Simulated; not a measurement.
# Simulated STM of Pt(110)-(2x1)-Ce surface alloy, part 3 of 3

What would an STM show on Pt(110)-(2x1)-Ce surface alloy at several biases?

Plane-wave DFT, PBE-D3(BJ), built-in PAW (the session's first sound run).

So far, work function, upper face (eV): step 2 (relaxation) 2.69; step 3 (band densities for the images) 2.70.

## Step 4: Varying the input

Level of this step: plane-wave DFT, PBE-D3(BJ), built-in PAW; Tersoff-Hamann images.

A run with a changed input: it repeats the earlier run that gave the images with kpoints.mp_grid.grid from [16, 12, 1] to [4, 3, 1]; its output block differs too.

Contents of input.yaml:

```yaml
crystal:
  lattice:
    - [3.92, 0.0, 0.0]
    - [0.0, 5.5437171645, 0.0]
    - [0.0, 0.0, 23.9317171645]
  atoms:
    - { symbol: Pt, position: [0.0, 0.0, 0.3551771877] }
    - { symbol: Pt, position: [0.0, 0.5, 0.3551771877] }
    - { symbol: Pt, position: [0.5, 0.25, 0.4130890075] }
    - { symbol: Pt, position: [0.5, 0.75, 0.4130890075] }
    - { symbol: Pt, position: [0.0, 0.0, 0.469644585] }
    - { symbol: Pt, position: [0.0, 0.5, 0.4752910612] }
    - { symbol: Pt, position: [0.5, 0.2546917729, 0.5366767093] }
    - { symbol: Pt, position: [0.5, 0.7453082271, 0.5366767093] }
    - { symbol: Pt, position: [0.0, 0.0, 0.5840704057] }
    - { symbol: Ce, position: [0.0, 0.5, 0.6022078075] }
kpoints:
  mp_grid: { grid: [4, 3, 1] }
hamiltonian:
  xc: pbe
  dispersion: d3bj
scf:
  occupations: { method: fermi_dirac, width: 0.05 }
  convergence: { dr2_threshold: 1.0e-09 }
  n_extra_bands: 22
efield:
  axis: 3
  dipole_correction: true
  ramp_position: 0.97
  ramp_width: 0.06
output:
  band_densities: [{ e_range: [-0.7, 0] }, { e_range: [0, 0.7] }]
  write_potential: true
  write_density: true
  volumetric_format: npy
```

Run with:

```bash
$ dft run input.yaml --threads 4 --pin off --max-ram 6144MiB --backend cpu --events-out ev --progress --plain --runs-dir out
```

Numbers of over 12 decimals in the logs are rounded to 6 here.

Log:

```text
[...]
Crystal: 10 atoms, lattice volume = 520.069 Å³
Basis set: ecut = 420 eV, 10225 PW (Γ)
Bands: 109, of which v1, the nominal top of the filled ones, is band 87 counted from 1 (86 counted from 0)
Symmetry: 4 space group operations
[...]
k-points: 6 of 12
[...]
SCF iter   1: F=—  HF=-119286.992627 eV  |F-HF|=—  |Δ(HF+E_count)|=         —  Δρ=1.18e-2  dr2=4.77e0  ethr=1.77e-3  p=0.303 e·Å  D=1.06e-1 V/Å  ΔV_dip=-2.53 eV  dr2_dipole=1.20e0  V_vac-E_F(+/−)=2.57/5.10 eV  ⟨swp⟩=8.3  Hψ=2705  notcnv=0  defer=13
[...]
SCF iter  15: F=-119286.881646 eV  HF=-119286.881646 eV  |F-HF|=2.33e-10  |Δ(HF+E_count)|=   1.37e-9  Δρ=2.68e-7  dr2=7.76e-10  ethr=1.00e-12  p=0.325 e·Å  D=1.13e-1 V/Å  ΔV_dip=-2.70 eV  dr2_dipole=1.29e-11  V_vac-E_F(+/−)=2.70/5.40 eV  ⟨swp⟩=12.8  Hψ=2210  notcnv=0
SCF 1 converged in 15 iterations: F = -119286.881646 eV  dr2 = 7.76e-10
[...]
SCF converged after 15 iterations
Free energy (F): -119286.881646 eV
[...]
Internal energy: -119286.762823 eV  (E = F + TS)
E sigma→0 (E₀):  -119286.822234 eV
Entropy (-TS):   -0.118824 eV (-11.882 meV/atom)
Fermi energy:    4.175531 eV
Dipole field:    D = 0.112921 V/Å  (p = 0.324545 e·Å, saw-weighted, corrected)
Work function:   Φ+ = 2.6990 eV   Φ− = 5.4014 eV
[...]
--- Band table (eV; the first three rows and the last of 6) ---
  k-point 0: bands = [... 83 lower, 3.8812, 3.8855, 4.1592, 4.2981, 4.3963, 4.4947, 4.4957, 4.5227, ... 18 higher]
  k-point 1: bands = [... 83 lower, 3.6803, 3.8088, 3.8728, 4.0462, 4.0756, 4.3202, 4.3507, 4.4703, ... 18 higher]
  k-point 2: bands = [... 83 lower, 3.8929, 4.0987, 4.1975, 4.2303, 4.3136, 4.3511, 4.4566, 4.4994, ... 18 higher]
  k-point 5: bands = [... 83 lower, 3.3919, 3.4942, 3.8143, 3.9118, 4.2115, 4.3415, 4.4320, 4.4925, ... 18 higher]
--- Band densities, each state counted as filled ---
  window                                       electrons  max residual (eV)  cut levels
  e_range: [-0.7, 0]                            9.000000             3.1e-6           0
  e_range: [0, 0.7]                            18.833333             2.6e-4           0
```

Wall time 13 s (4 threads of Arm Neoverse V2, shared host); peak memory 1.4 GiB.

```
                                      quantity  this run  earlier run  difference
                work function, upper face (eV)     2.699        2.704     -0.0046
                work function, lower face (eV)     5.401        5.447      -0.046
                 dipole along the normal (e·Å)    0.3245       0.3295     -0.0050
                decay constant at -0.7 V (Å⁻¹)    0.8298       0.8312     -0.0014
corrugation at -0.7 V, setpoint from 2.5 Å (Å)     1.067        1.125      -0.058
                decay constant at +0.7 V (Å⁻¹)    0.8186       0.8158      0.0027
corrugation at +0.7 V, setpoint from 2.5 Å (Å)     1.090       0.9969       0.093
```

What moves beyond 0.01 in its unit (for the dipole 0.5 % and 5e-5 e·Å, for corrugations under 0.1 Å a tenth of their size): corrugation at +0.7 V, setpoint from 2.5 Å (+0.0928 Å), corrugation at -0.7 V, setpoint from 2.5 Å (-0.058 Å), work function, lower face (-0.0459 eV) and dipole along the normal (-0.00495 e·Å).

The change shows in the results, which are not taken further.

## Step 5: Varying the input

This step: plane-wave DFT, PBE-D3(BJ), built-in PAW; Tersoff-Hamann images, but for the change named below.

Another changed input: it repeats the earlier run that gave the images with kpoints.mp_grid.grid from [16, 12, 1] to [5, 4, 1], scf.initial_density.chi_scale to 0.3 and hamiltonian.dispersion from d3bj to d4; its output block differs too.

input.yaml: that of step 4 with these lines changed.

```diff
@@ -17,6 +17,6 @@
 kpoints:
-  mp_grid: { grid: [4, 3, 1] }
+  mp_grid: { grid: [5, 4, 1] }
 hamiltonian:
   xc: pbe
-  dispersion: d3bj
+  dispersion: d4
 scf:
@@ -25,2 +25,3 @@
   n_extra_bands: 22
+  initial_density: { chi_scale: 0.3 }
 efield:
```

Log:

```text
[...]
Crystal: 10 atoms, lattice volume = 520.069 Å³
Basis set: ecut = 420 eV, 10225 PW (Γ)
Bands: 109, of which v1, the nominal top of the filled ones, is band 87 counted from 1 (86 counted from 0)
Symmetry: 4 space group operations
[...]
k-points: 9 of 20
[...]
SCF iter   1: F=—  HF=-121189.341122 eV  |F-HF|=—  |Δ(HF+E_count)|=         —  Δρ=6.60e-1  dr2=5.22e4  ethr=3.10e-3  p=5.823 e·Å  D=2.03e0 V/Å  ΔV_dip=-48.48 eV  dr2_dipole=3.98e4  V_vac-E_F(+/−)=-12.04/36.44 eV  ⟨swp⟩=24.1  Hψ=11559  notcnv=0  defer=121
[...]
SCF iter  41: F=-119286.944708 eV  HF=-119286.944708 eV  |F-HF|=8.73e-10  |Δ(HF+E_count)|=   5.76e-9  Δρ=2.94e-7  dr2=8.57e-10  ethr=1.00e-12  p=0.331 e·Å  D=1.15e-1 V/Å  ΔV_dip=-2.75 eV  dr2_dipole=4.10e-13  V_vac-E_F(+/−)=2.69/5.44 eV  ⟨swp⟩=20.4  Hψ=6401  notcnv=0
SCF 1 converged in 41 iterations: F = -119286.944708 eV  dr2 = 8.57e-10
[...]
SCF converged after 41 iterations
Free energy (F): -119286.944708 eV
[...]
Internal energy: -119286.798731 eV  (E = F + TS)
E sigma→0 (E₀):  -119286.871719 eV
Entropy (-TS):   -0.145977 eV (-14.598 meV/atom)
Fermi energy:    4.147128 eV
Dipole field:    D = 0.115072 V/Å  (p = 0.330726 e·Å, saw-weighted, corrected)
Work function:   Φ+ = 2.6871 eV   Φ− = 5.4409 eV
[...]
--- Band table (eV; the first three rows and the last of 9) ---
  k-point 0: bands = [... 83 lower, 3.8731, 3.8847, 4.1598, 4.2933, 4.3978, 4.4736, 4.4931, 4.5217, ... 18 higher]
  k-point 1: bands = [... 83 lower, 3.8212, 3.9452, 4.0114, 4.0366, 4.2908, 4.3011, 4.3256, 4.4665, ... 18 higher]
  k-point 2: bands = [... 83 lower, 3.5735, 3.5882, 3.7202, 4.1906, 4.2244, 4.2658, 4.3199, 4.3751, ... 18 higher]
  k-point 8: bands = [... 83 lower, 3.3671, 3.3773, 3.6891, 3.9243, 4.0584, 4.4120, 4.4751, 4.5034, ... 18 higher]
--- Band densities, each state counted as filled ---
  window                                       electrons  max residual (eV)  cut levels
  e_range: [-0.7, 0]                           10.100000             3.1e-6           0
  e_range: [0, 0.7]                            18.000000             3.5e-4           0
```

Wall time 2.5 min (4 threads); peak memory 1.7 GiB; 9.8 min of CPU time.

```
                                      quantity  this run  earlier run  difference
                work function, upper face (eV)     2.687        2.704      -0.017
                work function, lower face (eV)     5.441        5.447     -0.0064
                 dipole along the normal (e·Å)    0.3307       0.3295      0.0012
                decay constant at -0.7 V (Å⁻¹)    0.8292       0.8312     -0.0020
corrugation at -0.7 V, setpoint from 2.5 Å (Å)     1.076        1.125      -0.049
                decay constant at +0.7 V (Å⁻¹)    0.8138       0.8158     -0.0020
corrugation at +0.7 V, setpoint from 2.5 Å (Å)     1.016       0.9969       0.019
```

What moves beyond 0.01 in its unit (for the dipole 0.5 % and 5e-5 e·Å, for corrugations under 0.1 Å a tenth of their size): corrugation at -0.7 V, setpoint from 2.5 Å (-0.0491 Å), corrugation at +0.7 V, setpoint from 2.5 Å (+0.0194 Å) and work function, upper face (-0.0166 eV).

The change shows in the results, which are not taken further.

## Step 6: Outcome

| Property | Result |
| --- | --- |
| work function | 2.70 eV |
| filled states, sample bias -0.2 V, setpoint the mean density at 2.5 Å | corrugation 1.2 Å, highest over Pt |
| filled states, sample bias -0.2 V, setpoint the mean density at 4 Å | corrugation 0.46 Å, highest over Pt |
| filled states, sample bias -0.7 V, setpoint the mean density at 2.5 Å | corrugation 1.1 Å, highest over Pt |
| filled states, sample bias -0.7 V, setpoint the mean density at 4 Å | corrugation 0.36 Å, highest over Pt |
| filled states, sample bias -1.5 V, setpoint the mean density at 2.5 Å | corrugation 0.67 Å, highest over Pt |
| filled states, sample bias -1.5 V, setpoint the mean density at 4 Å | corrugation 0.30 Å, highest over Pt |
| empty states, sample bias +0.2 V, setpoint the mean density at 2.5 Å | corrugation 0.56 Å, highest 1.4 Å off the nearest upper atom (Pt) |
| empty states, sample bias +0.2 V, setpoint the mean density at 4 Å | corrugation 0.42 Å, highest over Pt |
| empty states, sample bias +0.7 V, setpoint the mean density at 2.5 Å | corrugation 1.00 Å, highest over Ce |
| empty states, sample bias +0.7 V, setpoint the mean density at 4 Å | corrugation 0.36 Å, highest 1.4 Å off the nearest upper atom (Pt) |
| empty states, sample bias +1.5 V, setpoint the mean density at 4 Å | corrugation 0.46 Å, highest over Ce |

What this shows: The bright spots lie over Pt in the filled states and over a site between the upper atoms or, by bias and height, over Pt or, by bias and height, over Ce in the empty states, with corrugations from 0.30 to 1.2 Å. Between 3 and 5 Å the density falls as exp(−2κz) with κ from 0.59 to 0.86 Å⁻¹, so the current drops by a factor of 3.2 to 5.6 per ångström. The Tersoff-Hamann model takes an s-wave tip and leaves out forces between tip and sample. Images nearer than 3 Å are at the edge of what it can describe. The in-plane cell was held at the value typed in, not relaxed. The main runs have no spin polarisation; a magnetic state could lie lower and would change these results. Spin-orbit coupling is left out, which matters for the bands of elements this heavy.

[Logs are printed without paths, hosts, clocks, repeated set-up lines and the standing remarks that a program may print on its own settings, such as how far it seeks lower states.]

[Hosts, paths, dates, database ids (printed as entryN), source tags and the programs' standing remarks are cut or masked in the printed files.]
